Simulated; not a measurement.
# Simulated STM of Cu(210), part 2 of 3

What would an STM show on Cu(210) at several biases?

Plane-wave DFT, LDA, built-in PAW (the session's first sound run).

So far. Step 2 (Relaxing the slab): The work function of the upper face is 4.66 eV.

**3. Images and spectra**

This step: plane-wave DFT, LDA, built-in PAW; Tersoff-Hamann images.

In the Tersoff-Hamann model the current follows the density of the states between the Fermi level and the bias, at the tip's place. That density is a faint tail, so the mesh is dense, empty bands are added and converged tightly, and narrow windows give the spectrum.

The input, input.yaml:

```yaml
crystal:
  lattice:
    - [3.61, 0.0, 0.0]
    - [-1.805, 4.0361027, 0.0]
    - [0.0, 0.0, 25.8794259387]
  atoms:
    - { symbol: Cu, position: [0.1, 0.2, 0.3284462345] }
    - { symbol: Cu, position: [0.8, 0.6, 0.3596378282] }
    - { symbol: Cu, position: [0.5, 0.0, 0.3908294219] }
    - { symbol: Cu, position: [0.2, 0.4, 0.4220210157] }
    - { symbol: Cu, position: [0.9024682546, 0.805318023, 0.4495515964] }
    - { symbol: Cu, position: [0.6062337512, 0.2126097043, 0.4797766157] }
    - { symbol: Cu, position: [0.3118492347, 0.6239169409, 0.5090724842] }
    - { symbol: Cu, position: [0.0139957398, 0.0279787447, 0.5382973007] }
    - { symbol: Cu, position: [0.7168156853, 0.4343161151, 0.5667646589] }
    - { symbol: Cu, position: [0.4284333493, 0.8570001149, 0.5987724554] }
    - { symbol: Cu, position: [0.1292609118, 0.25873489, 0.626101422] }
    - { symbol: Cu, position: [0.8282844933, 0.6570332194, 0.6498638348] }
kpoints:
  mp_grid: { grid: [18, 16, 1] }
hamiltonian:
  xc: lda
scf:
  occupations: { method: fermi_dirac, width: 0.05 }
  convergence: { dr2_threshold: 1.0e-09 }
  n_extra_bands: 25
efield:
  axis: 3
  dipole_correction: true
  ramp_position: 0.97
  ramp_width: 0.06
output:
  band_densities:
    - { e_range: [-0.05, 0] }
    - { e_range: [-0.4, 0] }
    - { e_range: [-1.2, 0] }
    - { e_range: [0, 0.05] }
    - { e_range: [0, 0.4] }
    - { e_range: [0, 1.2] }
    - { e_range: [-2.0, -1.8] }
    - { e_range: [-1.8, -1.6] }
    - { e_range: [-1.6, -1.4] }
    - { e_range: [-1.4, -1.2] }
    - { e_range: [-1.2, -1.0] }
    - { e_range: [-1.0, -0.8] }
    - { e_range: [-0.8, -0.6] }
    - { e_range: [-0.6, -0.4] }
    - { e_range: [-0.4, -0.2] }
    - { e_range: [-0.2, 0.0] }
    - { e_range: [0.0, 0.2] }
    - { e_range: [0.2, 0.4] }
    - { e_range: [0.4, 0.6] }
    - { e_range: [0.6, 0.8] }
    - { e_range: [0.8, 1.0] }
    - { e_range: [1.0, 1.2] }
    - { e_range: [1.2, 1.4] }
    - { e_range: [1.4, 1.6] }
    - { e_range: [1.6, 1.8] }
    - { e_range: [1.8, 2.0] }
  band_residual_tolerance: 0.0001
  dos: { projected: true, e_range: [-5, 4] }
  write_potential: true
  write_density: true
  volumetric_format: npy
```

Run with:

```
$ dft run input.yaml --threads 4 --pin off --max-ram 6144MiB --backend cpu --events-out ev --progress --plain --runs-dir out
```

Numbers of over 12 decimals in the logs are rounded to 6 here.

Log:

```text
[...]
Crystal: 12 atoms, lattice volume = 377.072 Å³
Basis set: ecut = 420 eV, 7373 PW (Γ)
Bands: 139, of which v1, the nominal top of the filled ones, is band 114 counted from 1 (113 counted from 0)
Symmetry: 1 space group operations
[...]
k-points: 146 of 288 (time reversal used)
[...]
SCF iter   1: F=—  HF=-78664.454430 eV  |F-HF|=—  |Δ(HF+E_count)|=         —  Δρ=1.37e-2  dr2=5.15e-1  ethr=1.77e-3  p=-0.009 e·Å  D=-4.44e-3 V/Å  ΔV_dip=0.11 eV  dr2_dipole=4.22e-2  V_vac-E_F(+/−)=4.54/4.43 eV  ⟨swp⟩=6.9  Hψ=83682  notcnv=0  defer=1593
[...]
SCF iter  14: F=-78664.377381 eV  HF=-78664.377381 eV  |F-HF|=1.50e-9  |Δ(HF+E_count)|=   1.34e-9  Δρ=2.57e-7  dr2=2.19e-10  ethr=1.00e-12  p=-0.007 e·Å  D=-3.36e-3 V/Å  ΔV_dip=0.09 eV  dr2_dipole=2.97e-11  V_vac-E_F(+/−)=4.66/4.57 eV  ⟨swp⟩=19.3  Hψ=97579  notcnv=0
SCF 1 converged in 14 iterations: F = -78664.377381 eV  dr2 = 2.19e-10
[...]
WARN: The input density's exchange-correlation potential varies sharply where the density is thin. Do not read a vacuum level from v_tot or v_xc, or from such a field of the output density. On a cell that repeats whose density bears no net charge and no dipole along the vacuum's axis use v_es (v_loc + v_h of the components); under efield.dipole_correction with no amplitude use v_es + v_field, which holds any external [...]
SCF converged after 14 iterations
Free energy (F): -78664.377381 eV
[...]
Internal energy: -78664.348000 eV  (E = F + TS)
E sigma→0 (E₀):  -78664.362690 eV
Entropy (-TS):   -0.029381 eV (-2.448 meV/atom)
Fermi energy:    3.287380 eV
Dipole field:    D = -0.003354 V/Å  (p = -0.006989 e·Å, saw-weighted, corrected)
Work function:   Φ+ = 4.6607 eV   Φ− = 4.5739 eV
[...]
--- Band table (eV; the first three rows and the last of 146) ---
  k-point 0: bands = [... 110 lower, 1.9084, 1.9836, 3.1360, 4.6609, 5.1061, 5.3209, 5.8452, 6.5476, ... 21 higher]
  k-point 1: bands = [... 110 lower, 1.9087, 1.9896, 3.1602, 4.1973, 4.9382, 5.1441, 5.9144, 6.7610, ... 21 higher]
  k-point 2: bands = [... 110 lower, 1.9107, 2.0118, 3.2300, 3.4637, 4.2407, 5.1968, 5.4705, 6.9987, ... 21 higher]
  k-point 145: bands = [... 110 lower, 2.0196, 2.0820, 2.3703, 2.7826, 2.9843, 3.7656, 4.1951, 4.6262, ... 21 higher]
--- Band densities, each state counted as filled ---
  window                                       electrons  max residual (eV)  cut levels
  e_range: [-0.05, 0]                           0.152778             3.8e-6           0
  e_range: [-0.4, 0]                            1.597222             3.8e-6           0
  e_range: [-1.2, 0]                            5.020833             3.8e-6           0
  e_range: [0, 0.05]                            0.159722             6.6e-6           0
  e_range: [0, 0.4]                             1.368056             2.1e-5           0
  e_range: [0, 1.2]                             4.409722             4.9e-5           0
  e_range: [-2, -1.8]                           9.506944             1.2e-6           0
  e_range: [-1.8, -1.6]                        11.597222             2.3e-6           0
  e_range: [-1.6, -1.4]                         7.770833             2.1e-6           0
  e_range: [-1.4, -1.2]                         1.743056             2.2e-6           0
  e_range: [-1.2, -1]                           1.006944             2.0e-6           0
  e_range: [-1, -0.8]                           1.027778             2.0e-6           0
  e_range: [-0.8, -0.6]                         0.569444             2.3e-6           0
  e_range: [-0.6, -0.4]                         0.819444             2.2e-6           0
  e_range: [-0.4, -0.2]                         0.833333             2.3e-6           0
  e_range: [-0.2, 0]                            0.763889             3.8e-6           0
  e_range: [0, 0.2]                             0.715278             1.9e-5           0
  e_range: [0.2, 0.4]                           0.652778             2.1e-5           0
  e_range: [0.4, 0.6]                           0.861111             4.9e-5           0
  e_range: [0.6, 0.8]                           0.777778             4.9e-5           0
  e_range: [0.8, 1]                             0.722222             4.1e-5           0
  e_range: [1, 1.2]                             0.680556             3.8e-5           0
  e_range: [1.2, 1.4]                           0.590278             2.9e-5           0
  e_range: [1.4, 1.6]                           0.666667             2.4e-5           0
  e_range: [1.6, 1.8]                           0.687500             4.1e-5           0
  e_range: [1.8, 2]                             0.840278             4.7e-5           0
```

Elapsed: 7.5 min, on 4 threads of Arm Neoverse V2, shared host; peak memory 4.6 GiB; 30 min of CPU time.

This step gave:

```yaml
energy_at_zero_smearing: -78664.3627 eV
work_function_upper_face: 4.661 eV
work_function_lower_face: 4.574 eV
dipole_along_the_normal: -0.006989 e·Å
decay_constant_at_minus_0p05_v: 1.092 Å⁻¹
decay_constant_at_minus_0p4_v: 1.129 Å⁻¹
decay_constant_at_minus_1p2_v: 1.200 Å⁻¹
decay_constant_at_plus_0p05_v: 1.105 Å⁻¹
decay_constant_at_plus_0p4_v: 1.103 Å⁻¹
decay_constant_at_plus_1p2_v: 1.119 Å⁻¹
step_between_the_vacuum_levels: 0.08679 eV
```

Tip height over the top atom over a1 and a2. Constant current at the density 2.542e-07 e/Å^3, sample bias +0.05 V.

Values in Å, 12 rows by 16 columns, each cell a mean:
```
4.991 4.990 4.989 4.986 4.984 4.982 4.980 4.980 4.980 4.982 4.985 4.987 4.989 4.991 4.992 4.992
5.006 5.004 5.002 4.999 4.997 4.994 4.993 4.993 4.994 4.997 4.999 5.002 5.005 5.007 5.008 5.007
5.020 5.018 5.015 5.012 5.009 5.007 5.007 5.007 5.010 5.012 5.016 5.019 5.021 5.022 5.023 5.022
5.028 5.026 5.022 5.019 5.017 5.016 5.016 5.018 5.020 5.024 5.027 5.029 5.031 5.032 5.032 5.031
5.030 5.027 5.024 5.021 5.020 5.020 5.020 5.023 5.026 5.029 5.031 5.033 5.035 5.035 5.034 5.032
5.024 5.022 5.019 5.017 5.016 5.017 5.018 5.021 5.023 5.026 5.028 5.030 5.030 5.030 5.029 5.027
5.012 5.010 5.008 5.007 5.007 5.008 5.009 5.012 5.014 5.016 5.018 5.018 5.019 5.018 5.016 5.015
4.998 4.996 4.995 4.994 4.995 4.996 4.997 4.999 5.001 5.002 5.003 5.003 5.003 5.003 5.001 5.000
4.983 4.981 4.981 4.981 4.981 4.982 4.983 4.984 4.985 4.986 4.986 4.986 4.986 4.986 4.985 4.984
4.973 4.973 4.972 4.972 4.972 4.973 4.973 4.973 4.973 4.973 4.974 4.974 4.975 4.975 4.975 4.974
4.972 4.971 4.971 4.970 4.969 4.969 4.968 4.968 4.967 4.968 4.969 4.970 4.971 4.972 4.972 4.972
4.978 4.977 4.977 4.975 4.974 4.972 4.971 4.970 4.970 4.971 4.972 4.974 4.976 4.977 4.978 4.978
```
Columns: a1 from 0 to 0.96; rows upwards: a2 from 0 to 0.967.

Tip height over the top atom over a1 and a2. Constant current at the density 6.995e-05 e/Å^3, sample bias -0.4 V.

Values in Å, 12 rows by 16 columns, each cell a mean:
```
2.99 2.99 2.98 2.96 2.95 2.93 2.92 2.92 2.92 2.93 2.94 2.95 2.97 2.98 2.99 2.99
3.03 3.02 3.01 3.00 2.98 2.97 2.96 2.96 2.96 2.97 2.99 3.00 3.02 3.03 3.04 3.04
3.07 3.06 3.04 3.02 3.01 3.00 3.00 3.00 3.01 3.02 3.04 3.05 3.07 3.07 3.08 3.08
3.08 3.07 3.05 3.04 3.03 3.02 3.02 3.03 3.04 3.06 3.07 3.08 3.09 3.10 3.10 3.09
3.08 3.07 3.05 3.04 3.03 3.03 3.04 3.05 3.06 3.08 3.09 3.10 3.10 3.11 3.10 3.09
3.06 3.05 3.04 3.03 3.03 3.03 3.04 3.05 3.06 3.07 3.08 3.09 3.09 3.09 3.08 3.08
3.03 3.02 3.01 3.01 3.01 3.01 3.02 3.03 3.04 3.05 3.05 3.06 3.06 3.05 3.05 3.04
2.99 2.98 2.98 2.98 2.98 2.98 2.99 3.00 3.00 3.01 3.01 3.01 3.01 3.01 3.00 3.00
2.95 2.95 2.95 2.95 2.95 2.95 2.95 2.95 2.96 2.96 2.96 2.96 2.96 2.96 2.95 2.95
2.93 2.93 2.93 2.93 2.92 2.92 2.92 2.92 2.91 2.91 2.91 2.92 2.92 2.92 2.92 2.93
2.93 2.93 2.92 2.92 2.91 2.90 2.90 2.89 2.89 2.89 2.89 2.90 2.90 2.91 2.92 2.92
2.95 2.95 2.94 2.93 2.92 2.91 2.90 2.89 2.89 2.89 2.90 2.91 2.92 2.93 2.94 2.95
```
Columns: a1 from 0 to 0.96; rows upwards: a2 from 0 to 0.967.

Tip height over the top atom over a1 and a2. Constant current at the density 1.417e-04 e/Å^3, sample bias -1.2 V.

Values in Å, 12 rows by 16 columns, each cell a mean:
```
3.01 3.00 2.99 2.97 2.95 2.93 2.91 2.91 2.91 2.92 2.93 2.95 2.97 2.99 3.00 3.01
3.05 3.04 3.02 3.00 2.98 2.96 2.95 2.95 2.96 2.97 2.99 3.02 3.03 3.05 3.06 3.06
3.09 3.07 3.05 3.03 3.01 3.00 2.99 3.00 3.01 3.03 3.05 3.07 3.09 3.10 3.10 3.10
3.10 3.08 3.06 3.04 3.03 3.02 3.02 3.03 3.05 3.07 3.09 3.10 3.12 3.12 3.12 3.12
3.09 3.07 3.06 3.04 3.03 3.03 3.04 3.05 3.07 3.09 3.10 3.11 3.12 3.12 3.12 3.11
3.06 3.05 3.03 3.02 3.02 3.02 3.03 3.05 3.06 3.08 3.09 3.10 3.10 3.10 3.09 3.08
3.02 3.01 3.00 2.99 2.99 3.00 3.01 3.02 3.04 3.05 3.06 3.06 3.06 3.05 3.04 3.03
2.97 2.97 2.96 2.96 2.96 2.97 2.98 2.99 2.99 3.00 3.00 3.01 3.00 3.00 2.99 2.98
2.93 2.93 2.93 2.93 2.93 2.93 2.93 2.94 2.94 2.94 2.94 2.94 2.94 2.94 2.94 2.93
2.91 2.91 2.91 2.91 2.91 2.90 2.90 2.89 2.89 2.89 2.89 2.89 2.90 2.90 2.90 2.91
2.92 2.92 2.92 2.91 2.90 2.89 2.88 2.87 2.86 2.86 2.86 2.87 2.89 2.90 2.91 2.92
2.96 2.95 2.95 2.93 2.92 2.90 2.88 2.87 2.87 2.87 2.88 2.90 2.91 2.93 2.95 2.95
```
Columns: a1 from 0 to 0.96; rows upwards: a2 from 0 to 0.967.

Tip height over the top atom over a1 and a2. Constant current at the density 1.171e-06 e/Å^3, sample bias -1.2 V.

Values in Å, 12 rows by 16 columns, each cell a mean:
```
4.996 4.995 4.993 4.991 4.988 4.985 4.982 4.981 4.981 4.983 4.985 4.989 4.992 4.994 4.996 4.997
5.012 5.010 5.007 5.004 5.000 4.997 4.995 4.995 4.996 4.999 5.002 5.005 5.008 5.011 5.012 5.013
5.025 5.022 5.019 5.015 5.012 5.009 5.008 5.009 5.011 5.015 5.018 5.022 5.025 5.027 5.028 5.027
5.031 5.029 5.025 5.021 5.018 5.017 5.017 5.019 5.022 5.025 5.029 5.032 5.034 5.036 5.036 5.034
5.031 5.028 5.024 5.021 5.019 5.019 5.020 5.023 5.026 5.030 5.033 5.035 5.037 5.037 5.036 5.034
5.023 5.020 5.017 5.015 5.014 5.015 5.016 5.020 5.023 5.026 5.028 5.029 5.030 5.030 5.029 5.026
5.009 5.007 5.005 5.004 5.004 5.005 5.007 5.010 5.012 5.014 5.016 5.016 5.016 5.016 5.014 5.012
4.994 4.992 4.991 4.990 4.991 4.992 4.994 4.996 4.998 4.999 5.000 5.000 5.000 4.999 4.997 4.996
4.978 4.978 4.977 4.977 4.978 4.979 4.980 4.981 4.981 4.982 4.982 4.982 4.982 4.981 4.980 4.979
4.970 4.970 4.970 4.970 4.971 4.971 4.971 4.970 4.970 4.970 4.970 4.970 4.971 4.971 4.971 4.971
4.972 4.972 4.971 4.971 4.970 4.969 4.967 4.966 4.965 4.965 4.966 4.967 4.968 4.970 4.971 4.972
4.981 4.980 4.980 4.978 4.976 4.973 4.972 4.970 4.969 4.970 4.971 4.973 4.976 4.978 4.980 4.980
```
Columns: a1 from 0 to 0.96; rows upwards: a2 from 0 to 0.967.

Density over a1 and a2. Constant height 5 Å over the top atom, sample bias -1.2 V.

Ten even steps from '_' (1.08 × 1e-6 e/Å³) to '@' (1.28 × 1e-6 e/Å³), each cell a mean:
```
----------::::::::..............::::::::----------
==========------::::::::::::::::------============
++++++++++======--------------======++++++++++++**
####******++++++============++++++******##########
%%######******++++++++++++******########%%%%%%%%%%
%%%%%%######**************######%%%%%%%%@@@@@@@@@@
@@%%%%%%########******######%%%%%%@@@@@@@@@@@@@@@@
@@@@%%%%##################%%%%%%@@@@@@@@@@@@@@@@@@
@@%%%%%%##################%%%%%%@@@@@@@@@@@@@@@@@@
%%%%######**********######%%%%%%%%@@@@@@@@@@@@%%%%
####********************######%%%%%%%%%%%%%%%%%%##
****++++++++++++++++++********################****
++==================++++++++++++**********++++++++
----------------------============================
::::::::::::::::::::::------------------------::::
....................::::::::::::::::::::::::::....
....__________....................................
__________________________________________________
__________________________________________________
__________________________________________________
..............__________________________..........
::::::::::..........____________..........::::::::
```
Columns: a1 from 0 to 0.96; rows upwards: a2 from 0 to 0.967.

Local density of states 4 A over the top atom against energy, zero at the Fermi level; values in e/(Å³ eV):

```tsv
energy (eV)	mean over the cell	over Cu (atom 12)
-1.90	7.0e-6	9.2e-6
-1.70	6.3e-6	8.7e-6
-1.50	4.9e-6	7.7e-6
-1.30	1.3e-5	1.5e-5
-1.10	1.1e-5	1.3e-5
-0.90	7.5e-6	9.5e-6
-0.70	3.8e-6	5.3e-6
-0.50	5.4e-6	6.8e-6
-0.30	4.6e-6	5.1e-6
-0.10	3.3e-5	3.7e-5
-0.03	2.6e-5	2.9e-5
0.03	4.8e-5	5.6e-5
0.10	3.3e-5	3.8e-5
0.30	3.2e-5	3.7e-5
0.50	4.1e-5	4.7e-5
0.70	3.5e-5	4.1e-5
0.90	2.9e-5	3.6e-5
1.10	2.5e-5	2.8e-5
1.30	2.0e-5	2.4e-5
1.50	3.5e-5	4.4e-5
1.70	2.8e-5	3.5e-5
1.90	2.1e-4	2.4e-4
```

States from -0.4 to 0 eV. The planar mean of the window's density by height over the top atom:

```tsv
height over the top atom (Å)	planar mean of the window's density (e/Å³)
1.50	0.00159
1.75	9.9e-4
2.00	6.0e-4
2.25	3.5e-4
2.50	2.1e-4
2.75	1.2e-4
3.00	7.0e-5
3.25	4.0e-5
3.50	2.3e-5
3.75	1.3e-5
4.00	7.5e-6
4.25	4.2e-6
4.50	2.4e-6
4.75	1.4e-6
5.00	7.7e-7
5.25	4.3e-7
5.50	2.5e-7
5.75	1.4e-7
6.00	7.9e-8
6.25	4.5e-8
6.50	2.6e-8
6.75	1.5e-8
7.00	8.5e-9
7.25	4.9e-9
```

Projected DOS per atom over height of the atomic layer and energy from the Fermi level. Layers: Cu Cu Cu Cu Cu Cu Cu Cu Cu Cu Cu Cu from below.

Ten even steps from '0' (0.1 states/eV) to '9' (7.4 states/eV), each cell a mean:
```
000000000000
000000000000
000000000000
000000000000
000000000000
000000000000
000000000000
000000000000
000000000000
000000000000
000000000000
000000000000
100000000000
953333333356
855444444457
554333443354
453333233353
235444443423
123333333433
012322222211
012333333210
001111111100
```
Columns: height of the atomic layer (Å) from 8.5 to 16.8 (not evenly spaced); rows upwards: energy from the Fermi level (eV) from -4.97 to 3.92.

Band density in the ca plane at fractional y = 0.213, with atoms of Cu within 0.2 Å of it.

Values in units of 1e-3 Å⁻³, 5 rows by 16 columns, each cell a mean:
```
0.1 0.5 0.9 0.4 0.5 0.5 0.5 0.6 0.6 0.6 0.6 0.6 0.2 0.0 0.0 0.0
0.1 0.2 0.4 0.5 0.7 0.4 8.1 2.2 0.5 0.7 0.5 0.4 0.2 0.0 0.0 0.0
0.1 0.2 0.4 0.4 0.8 0.5 4.1 1.2 0.5 0.6 0.5 0.4 0.2 0.0 0.0 0.0
0.1 0.5 1.6 0.7 0.6 0.9 0.6 0.6 0.7 0.6 1.7 0.6 0.2 0.0 0.0 0.0
0.1 0.7 7.0 2.5 0.5 1.0 0.5 0.7 1.0 0.6 5.2 0.7 0.2 0.0 0.0 0.0
```
Columns run along c (16.0 Å, from fractional 0.22 to 0.84 of the cell), rows up along a (3.6 Å). Atoms in or near the plane, at fractional coordinates: Cu at (0.33, 0.10), Cu at (0.48, 0.61), Cu at (0.63, 0.13).

Band density in the ca plane at fractional y = 0.213, with atoms of Cu within 0.2 Å of it.

Values in units of 1e-2 Å⁻³, 5 rows by 16 columns, each cell a mean:
```
0.0 0.4 1.0 0.5 0.5 0.6 0.7 0.6 0.6 0.5 0.9 0.6 0.2 0.0 0.0 0.0
0.0 0.2 0.6 0.6 0.6 0.6 8.0 1.9 0.6 0.6 0.6 0.4 0.2 0.0 0.0 0.0
0.0 0.3 0.6 0.6 0.6 0.6 4.0 1.2 0.6 0.6 0.6 0.4 0.2 0.0 0.0 0.0
0.1 0.4 2.1 0.9 0.5 0.7 0.6 0.6 0.7 0.5 2.0 0.7 0.2 0.0 0.0 0.0
0.1 0.6 7.1 2.6 0.5 0.9 0.6 0.6 0.9 0.4 6.9 1.0 0.2 0.0 0.0 0.0
```
Columns run along c (16.0 Å, from fractional 0.22 to 0.84 of the cell), rows up along a (3.6 Å). Atoms in or near the plane, at fractional coordinates: Cu at (0.33, 0.10), Cu at (0.48, 0.61), Cu at (0.63, 0.13).

Band density in the ca plane at fractional y = 0.213, with atoms of Cu within 0.2 Å of it.

Ten steps, logarithmic in the rise over the least value, from '0' (0.00 × 1e-1 Å⁻³) to '9' (7.28 × 1e-1 Å⁻³), each cell a mean:
```
00012344421122222222222222124432210000000000
00011222222222222343222222222222110000000000
00001122222222223687322222222221110000000000
00001122222222223798322222222221110000000000
00001222222222222465222222222222110000000000
00011233221222222232222222222222110000000000
00012346531122222222222222135533210000000000
00012479952122332222223321148853210000000000
00012469852122322222223321147753210000000000
```
Columns run along c (16.0 Å, from fractional 0.22 to 0.84 of the cell), rows up along a (3.6 Å). Atoms in or near the plane, at fractional coordinates: Cu at (0.33, 0.10), Cu at (0.48, 0.61), Cu at (0.63, 0.13).

By hand: a state at energy E under a flat barrier decays with κ = 0.512 √(barrier in eV) Å⁻¹. For the window at +0.05 V the mean barrier is 4.66 − (+0.03) = 4.64 eV, so κ = 1.10 Å⁻¹ for states at the zone centre; the fit gives 1.11 Å⁻¹. The two agree.

Over the biases and setpoints the corrugation runs from 0.036 to 0.28 Å.

[end of part 2 of 3]

[Logs are printed without paths, hosts, clocks, repeated set-up lines and the standing remarks that a program may print on its own settings, such as how far it seeks lower states.]

[Hosts, paths, dates, database ids (printed as entryN), source tags and the programs' standing remarks are cut or masked in the printed files.]
